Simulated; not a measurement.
## Quasiparticle gap of SnSe2 (1T monolayer)

Wanted: the fundamental gap of SnSe2 (1T monolayer) with a many-body correction, and what it costs.

Program: an electronic-structure code. Level of theory: PBEsol, then G0W0 on it, plane waves, PAW. Results are calculated unless marked as measured.

## 1. Set-up

The cell holds 3 atoms: 1 Sn and 2 Se. Cell: a = 3.773 Å, b = 3.773 Å, c = 29.600 Å, α = 90.0°, β = 90.0°, γ = 120.0°. Vacuum lies along c.

The structure was relaxed with PBEsol-D3(BJ). The runs that relaxed it are not among those shown. The Coulomb interaction is cut off across the vacuum.

## 2. The PBEsol band structure

The cheap functional maps the bands first; the places of the edges decide which points the dearer methods must see.

This step: DFT, PBEsol, plane waves, PAW; PAW set soft_1.

The input, input.yaml:

```yaml
crystal:
  lattice:
    - [3.7734635746, 0.0, 0.0]
    - [-1.8867317873, 3.2679153158, 0.0]
    - [0.0, 0.0, 29.6]
  atoms:
    - { symbol: Sn, position: [0.0, 0.0, 0.5] }
    - { symbol: Se, position: [0.3333333333, 0.6666666667, 0.5537491914] }
    - { symbol: Se, position: [0.6666666667, 0.3333333333, 0.4462508086] }
  periodic: [true, true, false]
kpoints:
  mp_grid: { grid: [6, 6, 1] }
  band_path:
    path:
      - [0, 0, 0]
      - [0.5, 0, 0]
      - [0.3333333333333, 0.3333333333333, 0]
      - [0, 0, 0]
    npoints: 10
hamiltonian:
  xc: pbesol
  pseudopotentials: { kind: paw, paw: { folder: soft_1 }, xc_functional: pbe }
scf:
  occupations: { method: fermi_dirac, width: 0.02 }
  n_extra_bands: 5
output:
  eigenvalues: true
  write_density: true
  write_potential: true
  elf: true
  volumetric_format: npy
```

On the command line:

```
> dft run input.yaml --threads 8 --pin off --max-ram 17510MiB --backend cpu --events-out ev --progress --plain --runs-dir out
```

Numbers of over 12 decimals in the logs are rounded to 6 here.

What it wrote:

```text
scf.n_extra_bands = 5 over 23 filled bands (N_el = 46.0): the run solves 28 bands
Engine: dft, aarch64-unknown-linux-gnu
Pseudopotentials: kind: paw
Pseudopotential: Sn, paw, valence charge 14, recommended cutoff 420 eV (normal), soft_1/Sn.paw
Pseudopotential: Se, paw, valence charge 16, recommended cutoff 420 eV (normal), soft_1/Se.paw
Functional definition: PBEsol
  exchange = pbesol_x
  correlation = pbesol_c
Crystal: 3 atoms, lattice volume = 365.008 Å³
Basis set: ecut = 420 eV, 7167 PW (Γ)
Bands: 28, of which v1, the nominal top of the filled ones, is band 23 counted from 1 (22 counted from 0)
Symmetry: 12 space group operations
Space group: P-3m1 (ITA 164), of the structure as read, at distance tolerance 7.1e-5 Å
k-points: 7 of 36
Non-local potential: Sn, projectors of the file, l = 0: 2, l = 1: 2, l = 2: 2, l = 3: 1
Non-local potential: Se, projectors of the file, l = 0: 2, l = 1: 2, l = 2: 3, l = 3: 1
PAW form: soft (Blöchl's): semilocal exchange-correlation on the pseudo side does not see the compensation charge
PAW frozen core: Sn, regenerated for the run's functional, and the local potential with it (the file was generated under x = pbe(κ = 0.804, μ = 0.219515), c = pbe(β = 0.066725))
PAW frozen core: Se, regenerated for the run's functional, and the local potential with it (the file was generated under x = pbe(κ = 0.804, μ = 0.219515), c = pbe(β = 0.066725))
PAW one-centre angular grid: Sn, 590 points (default); XC on 64 Gauss nodes
PAW one-centre angular grid: Se, 590 points (default); XC on 64 Gauss nodes
Initial density: superposition of atomic densities (neutral atoms: chi_scale 0, normalization atom)
Initial wavefunctions: pseudopotential atomic-orbital guess
Functional: x = pbesol(κ = 0.804, μ = 0.123457), c = pbesol(β = 0.046)
iter 1 solved again at ethr=2.06e-3 eV; its pass at ethr=3.10e-3 eV (dr2=9.46e-1 eV) is discarded
SCF iter   1: F=—  HF=-16799.521709 eV  |F-HF|=—  |Δ(HF+E_count)|=         —  Δρ=1.35e-2  dr2=9.36e-1  ethr=2.06e-3  ⟨swp⟩=1.1  Hψ=1571  notcnv=0
preconditioner: auto → Resta (q_TF=auto, 1.932 Å⁻¹)  ε∞=1.4  [insulator: Δε(μ)=1.062 eV  Ē_g=15.657 eV  σ=0.020 eV  W_gap=1.00  n_scr=24 (ndim 8)  ℏωp=9.9 eV  f_vac=0.764  D(μ)=0.00/eV (n_scr^D=0)  ε∞_Penn≈1.4  vacuum switching on, ρ_ref=1.8e-2 e/Å³]
SCF iter   2: F=—  HF=-16799.252546 eV  |F-HF|=—  |Δ(HF+E_count)|=   2.69e-1  Δρ=5.69e-3  dr2=1.25e-1  ethr=2.04e-3  ⟨swp⟩=4.3  Hψ=390  notcnv=0
SCF iter   3: F=—  HF=-16799.235878 eV  |F-HF|=—  |Δ(HF+E_count)|=   1.67e-2  Δρ=2.93e-3  dr2=3.10e-2  ethr=2.72e-4  ⟨swp⟩=3.4  Hψ=390  notcnv=0  defer=6
SCF iter   4: F=—  HF=-16799.231526 eV  |F-HF|=—  |Δ(HF+E_count)|=   4.35e-3  Δρ=8.27e-4  dr2=2.25e-3  ethr=6.73e-5  ⟨swp⟩=3.0  Hψ=307  notcnv=0  defer=6
SCF iter   5: F=—  HF=-16799.231456 eV  |F-HF|=—  |Δ(HF+E_count)|=   6.92e-5  Δρ=1.42e-4  dr2=4.10e-5  ethr=4.89e-6  ⟨swp⟩=3.0  Hψ=333  notcnv=0  defer=6
SCF iter   6: F=—  HF=-16799.231443 eV  |F-HF|=—  |Δ(HF+E_count)|=   1.37e-5  Δρ=4.58e-5  dr2=7.21e-6  ethr=8.92e-8  ⟨swp⟩=3.1  Hψ=420  notcnv=0  defer=6
SCF iter   7: F=—  HF=-16799.231442 eV  |F-HF|=—  |Δ(HF+E_count)|=   3.53e-7  Δρ=1.23e-5  dr2=2.72e-7  ethr=1.57e-8  ⟨swp⟩=3.0  Hψ=342  notcnv=0  defer=6
SCF iter   8: F=-16799.231443 eV  HF=-16799.231443 eV  |F-HF|=1.83e-8  |Δ(HF+E_count)|=   2.73e-7  Δρ=2.00e-6  dr2=7.70e-9  ethr=2.17e-10  ⟨swp⟩=12.0  Hψ=776  notcnv=0
SCF 1 converged in 8 iterations: F = -16799.231443 eV  dr2 = 7.70e-9
  greatest PAW one-centre occupation: 1.000 electrons in one spin orbital (limit 2), on the Se atom at site 2 (counted from 0), in its partial waves of l = 2
NSCF: frozen V_eff on 31 k-points
WARN: The output density's exchange-correlation potential varies sharply where the density is thin. Do not read a vacuum level from v_tot or v_xc, or from such a field of the output density. On a cell that repeats whose density bears no net charge and no dipole along the vacuum's axis use v_es (v_loc + v_h of the components); under efield.dipole_correction with no amplitude use v_es + v_field, which holds any externa [...]
SCF converged after 8 iterations
Free energy (F): -16799.231443 eV
Harris-Foulkes:  -16799.231443 eV  (|F-HF|=1.83e-8)
Internal energy: -16799.231443 eV  (E = F + TS)
E sigma→0 (E₀):  -16799.231443 eV
Fermi energy:    -5.551251 eV
--- Per-component energies (eV) ---
  E_band       = -1500.662733
  E_kinetic    = 390.982551
  E_local      = -96015.222852  (includes V_loc(G=0)·N_el)
  E_nonlocal   = -558.427169
  E_hartree    = 47823.914307
  E_xc         = -293.266165
  E_vxc        = -260.405936  (∫ρ·V_xc dr)
  E_paw        = -8470.758536  (= ΣΔE_a)
  E_vpaw       = -705.416681  (= ΣTr[D̂ρ^β])
  E_aug_tail   = -0.000481  (compensation charges beyond the density's cutoff)
  E_ewald      = 40321.245159
  E_core_change = 2.301743  (= ΣΔE_core)
  E_smearing   = -0.000000  (= −TS)
  E_closure    = 0.000000  (closes the sum)
  Σ components = -16799.231443   (vs F -16799.231443, Δ=0.00e0)
--- Band table (eV; the first three rows and the last of 7) ---
  k-point 0: bands = [... 19 lower, -6.3909, -6.3909, -5.9796, -5.9796, -4.2257, -2.8325, -1.2696, -1.2696, ... 1 higher]
  k-point 1: bands = [... 19 lower, -7.2801, -7.0882, -7.0074, -5.9280, -3.5782, -2.0587, -0.9297 (-0.9298°), -0.6963, ... 1 higher]
  k-point 2: bands = [... 19 lower, -8.3631, -7.9109, -6.7831, -6.1633, -4.6442, -1.7765, -0.6298, -0.1618, ... 1 higher]
  k-point 6: bands = [... 19 lower, -9.7811, -9.4107, -6.9066, -6.9066, -4.1227, -0.7468, -0.7468, 0.7409, ... 1 higher]
  ° read free of the cell's end (the report's vacuum.weakly_bound_levels)
```

Elapsed: 2.2 s, on 8 threads of Arm Neoverse V1, shared host; peak memory 0.73 GiB.

Numbers from this step:

| Property | Result |
| --- | --- |
| filled bands | 23 |
| gap | 0.7202 eV |
| valence top at | k = (0.100, 0.000, 0.000) |
| conduction bottom at | M |
| least direct gap | 1.108 eV |
| cell height | 29.60 Å |
| thickness between outer atoms | 3.182 Å |
| ionisation potential (top face) | 5.909 eV |
| electron affinity (top face) | 5.189 eV |

The gap is indirect, with the least direct gap 0.39 eV higher.

The electronic bands at the labelled points (eV, zero at the top of the highest nominally filled band):

| point | band 20 | band 21 | band 22 | band 23 | band 24 | band 25 | band 26 | band 27 |
| --- | --- | --- | --- | --- | --- | --- | --- | --- |
| Γ | -0.48 | -0.48 | -0.07 | -0.07 | 1.68 | 3.08 | 4.64 | 4.64 |
| halfway | -2.05 | -1.63 | -0.99 | -0.12 | 1.86 | 4.09 | 5.45 | 5.58 |
| M | -2.51 | -2.32 | -0.86 | -0.39 | 0.72 | 4.00 | 5.25 | 5.43 |
| halfway | -3.25 | -2.74 | -1.01 | -0.83 | 1.54 | 5.03 | 5.19 | 5.69 |
| K | -3.87 | -3.50 | -1.00 | -1.00 | 1.79 | 5.16 | 5.16 | 6.65 |
| halfway | -2.98 | -1.59 | -1.05 | -0.59 | 2.25 | 4.68 | 5.07 | 5.62 |
| Γ | -0.48 | -0.48 | -0.07 | -0.07 | 1.68 | 3.08 | 4.64 | 4.64 |

Electrostatic potential energy in the ca plane at fractional y = 0.000, with atoms of Sn within 0.2 Å of it. With pseudopotentials it is smooth inside the atoms' cores, unlike the true potential.

Values in eV, 6 rows by 16 columns, each cell a mean:
```
  0   0   0   0   0   0  -1  -7 -20 -20  -4  -1   0   0   0   0
  0   0   0   0   0   0  -2  -5 -14 -12  -4  -1   0   0   0   0
  0   0   0   0   0   0  -3  -7  -4  -5  -7  -2   0   0   0   0
  0   0   0   0   0   0  -3  -6  -6  -5  -6  -2   0   0   0   0
  0   0   0   0   0   0  -1  -5 -20 -17  -4  -1   0   0   0   0
  0   0   0   0   0   0  -1  -8 -15 -18  -4  -1   0   0   0   0
```
Columns run along c (16.0 Å, from fractional 0.20 to 0.74 of the cell; values clipped at the 3rd and 97th percentile), rows up along a (3.8 Å). Atoms in or near the plane, at fractional coordinates: Sn at (0.50, 0.00).

Valence density in the ca plane at fractional y = 0.000, with atoms of Sn within 0.2 Å of it. It is the smooth field of the valence electrons, not physical close to the nuclei.

Values in units of 1e0 e/Å³, 6 rows by 16 columns, each cell a mean:
```
0.0 0.0 0.0 0.0 0.0 0.0 0.0 0.2 4.1 2.7 0.1 0.0 0.0 0.0 0.0 0.0
0.0 0.0 0.0 0.0 0.0 0.0 0.1 0.2 0.4 0.4 0.2 0.1 0.0 0.0 0.0 0.0
0.0 0.0 0.0 0.0 0.0 0.0 0.1 0.3 0.2 0.2 0.3 0.1 0.0 0.0 0.0 0.0
0.0 0.0 0.0 0.0 0.0 0.0 0.1 0.3 0.2 0.2 0.3 0.1 0.0 0.0 0.0 0.0
0.0 0.0 0.0 0.0 0.0 0.0 0.1 0.2 1.0 0.7 0.2 0.0 0.0 0.0 0.0 0.0
0.0 0.0 0.0 0.0 0.0 0.0 0.0 0.2 5.8 3.8 0.1 0.0 0.0 0.0 0.0 0.0
```
Columns run along c (16.0 Å, from fractional 0.20 to 0.74 of the cell), rows up along a (3.8 Å). Atoms in or near the plane, at fractional coordinates: Sn at (0.50, 0.00).

## 3. G0W0 on the 6×6×1 mesh

G0W0 replaces the xc potential by the self-energy, built once from these orbitals. Only a window of levels is corrected, while the sums run over the empty bands that the input names. This step takes PAW set soft_1 files.

This step: G0W0 on PBEsol, plane waves, PAW; PAW set soft_1.

input.yaml, the sections that differ from step 2:

```yaml
kpoints:
  mp_grid: { grid: [6, 6, 1] }
scf:
  occupations: { method: fixed }
  convergence: { dr2_threshold: 1.0e-10 }
gw:
  n_empty_bands: 538
  ecut_chi: 75.0
  qp_bands: [v2, c2]
  qp_kpoints: band_edges
  screening: { model: contour_deformation }
# crystal, hamiltonian: as in step 2
# output: removed
```

What it wrote:

```text
[...]
Crystal: 3 atoms, lattice volume = 365.008 Å³
Basis set: ecut = 420 eV, 7167 PW (Γ)
Bands: 28, of which v1, the nominal top of the filled ones, is band 23 counted from 1 (22 counted from 0)
Symmetry: 12 space group operations
[...]
k-points: 7 of 36
[...]
SCF iter  10: F=-16799.231443 eV  HF=-16799.231443 eV  |F-HF|=2.55e-11  |Δ(HF+E_count)|=  3.49e-10  Δρ=1.02e-7  dr2=3.67e-11  ethr=1.00e-12  ⟨swp⟩=20.7  Hψ=1201  notcnv=0
SCF 1 converged in 10 iterations: F = -16799.231443 eV  dr2 = 3.67e-11
[...]
NSCF: frozen V_eff on 7 k-points
G₀W₀ screening: q 1/7
[... further progress lines ...]
SCF converged after 10 iterations
Free energy (F): -16799.231443 eV
[...]
Internal energy: -16799.231443 eV  (E = F + TS)
E sigma→0 (E₀):  -16799.231443 eV
Fermi energy:    -5.927995 eV
[...]
--- Band table (eV; the first three rows and the last of 7) ---
  k-point 0: bands = [... 19 lower, -6.3909, -6.3909, -5.9796, -5.9796, -4.2257, -2.8325, -1.2697, -1.2697, ... 1 higher]
  k-point 1: bands = [... 19 lower, -7.2801, -7.0883, -7.0074, -5.9280, -3.5782, -2.0587, -0.9298 (-0.9298°), -0.6963, ... 1 higher]
  k-point 2: bands = [... 19 lower, -8.3631, -7.9109, -6.7831, -6.1634, -4.6442, -1.7765, -0.6298, -0.1618, ... 1 higher]
  k-point 6: bands = [... 19 lower, -9.7811, -9.4108, -6.9066, -6.9066, -4.1227, -0.7469, -0.7469, 0.7409, ... 1 higher]
  ° read free of the cell's end (the report's vacuum.weakly_bound_levels)
--- G₀W₀: contour deformation, 7 samples at zero and on the imaginary axis and 3 off it, 36 q-points, 538 empty bands' worth ---
  eigenvalues of the whole cell's RPA ε∞ on this k-mesh (on a slab, of 1 + 4πα/V) = 1.1711, 3.3726, 3.3726; static W/v taken at q = 0 is 0.503385
  gw.qp_kpoints: band_edges: 6 of 7 stored k-points solved, in 1 pass; an edge of the gap read off the rows below is read off those points alone
    valence top: of the k-points left out ik 5 came nearest to being solved in a further pass, in band 23 (counted from 1, as in the quasiparticle table): it holds the edge there only if its correction is more favourable than any solved in that band by at least 0.628 eV; those differ by 0.103 eV
    conduction bottom: of the k-points left out ik 5 came nearest to being solved in a further pass, in band 24 (counted from 1, as in the quasiparticle table): it holds the edge there only if its correction is more favourable than any solved in that band by at least 0.944 eV; those differ by 0.106 eV
    ik  band        ε_KS         Σx   Σc(E_QP)       V_xc       Z   E_QP_lin       E_QP  E_QP is
     0    22     -5.9796   -17.6230     1.4746   -15.7319  0.7179    -6.4026    -6.3961  root
     0    23     -5.9796   -17.6230     1.4746   -15.7319  0.7179    -6.4026    -6.3961  root
     0    24     -4.2257   -11.1161    -2.9147   -14.6561  0.7569    -3.5872    -3.6004  root
     0    25     -2.8325    -8.3155    -3.7246   -12.6783  0.7656    -2.1807    -2.1944  root
     1    22     -7.0074   -16.4757     2.0202   -13.9171  0.6989    -7.5631    -7.5459  root
     1    23     -5.9280   -17.5856     1.4916   -15.6658  0.7190    -6.3626    -6.3561  root
     1    24     -3.5782   -11.7257    -3.1975   -15.5770  0.7301    -2.9093    -2.9245  root
     1    25     -2.0587    -7.8939    -3.6849   -12.1722  0.7689    -1.4527    -1.4654  root
     2    22     -6.7831   -16.9624     2.0063   -14.4133  0.7029    -7.3408    -7.3259  root
     2    23     -6.1634   -17.4824     1.6026   -15.4303  0.7141    -6.6212    -6.6129  root
     2    24     -4.6442   -10.6444    -2.9817   -14.2152  0.7445    -4.0444    -4.0552  root
     2    25     -1.7765    -7.9612    -3.7668   -12.3280  0.7595    -1.1662    -1.1767  root
     3    22     -6.7735   -16.9192     1.9335   -14.4582  0.6991    -7.3105    -7.3009  root
     3    23     -6.2969   -17.4552     1.6642   -15.3339  0.7099    -6.7628    -6.7539  root
     3    24     -5.1889   -10.7168    -2.7344   -13.9990  0.7460    -4.6330    -4.6410  root
     3    25     -1.9052    -7.8185    -3.7783   -12.1870  0.7688    -1.2997    -1.3150  root
     4    22     -6.9578   -16.5323     1.7751   -14.2975  0.6973    -7.4291    -7.4176  root
     4    23     -6.4997   -17.0261     1.8349   -14.6716  0.7103    -7.0301    -7.0193  root
     4    24     -3.6581   -11.8590    -3.2183   -15.7277  0.7250    -2.9874    -3.0076  root
     4    25     -1.2274    -7.8091    -3.9643   -12.3763  0.7533    -0.6113    -0.6245  root
     6    22     -6.9066   -16.8874     1.9831   -14.3898  0.6953    -7.4320    -7.4211  root
     6    23     -6.9066   -16.8874     1.9831   -14.3898  0.6953    -7.4320    -7.4211  root
     6    24     -4.1227   -11.0006    -3.1065   -14.7254  0.7325    -3.4905    -3.5044  root
     6    25     -0.7469    -7.9368    -4.0030   -12.5443  0.7465    -0.1240    -0.1424  root
```

Elapsed: 2.4 min, on 8 threads; peak memory 5.7 GiB; 18 min of CPU time.

Numbers from this step:

- bands summed: 561
- plane waves in the screening matrix: 551
- q-points in the mesh: 36
- G0W0 gap on the mesh: 1.715 eV
- k of the valence top: 0, 0.1667, 0
- k of the conduction bottom: 0, -0.5, 0
- starting gap on the mesh: 0.7391 eV
- Z at the valence top: 0.7190
- Z at the conduction bottom: 0.7460
- least direct G0W0 gap on the computed points: 2.113 eV

The gap on the mesh goes from 0.74 eV to 1.72 eV, a correction of +0.98 eV. Between the two edge states, bare exchange in place of the xc potential would open the gap by 5.20 eV, and correlation takes back 4.23 eV.

(Continued in part 2 of 2.)

[Paths, hosts, dates, memory and timing lines, banners, echoed tables and standing remarks are left out of the program output.]

[Logs are printed without paths, hosts, clocks, repeated set-up lines and the standing remarks that a program may print on its own settings, such as how far it seeks lower states.]

[Runs of the session that timed out or met a known fault of the program may be left out.]

[Cells called generated may have been cut or substituted from an entry of the Crystallography Open Database or the Materials Project.]

[Hosts, paths, dates, database ids (printed as entryN), source tags and the programs' standing remarks are cut or masked in the printed files.]
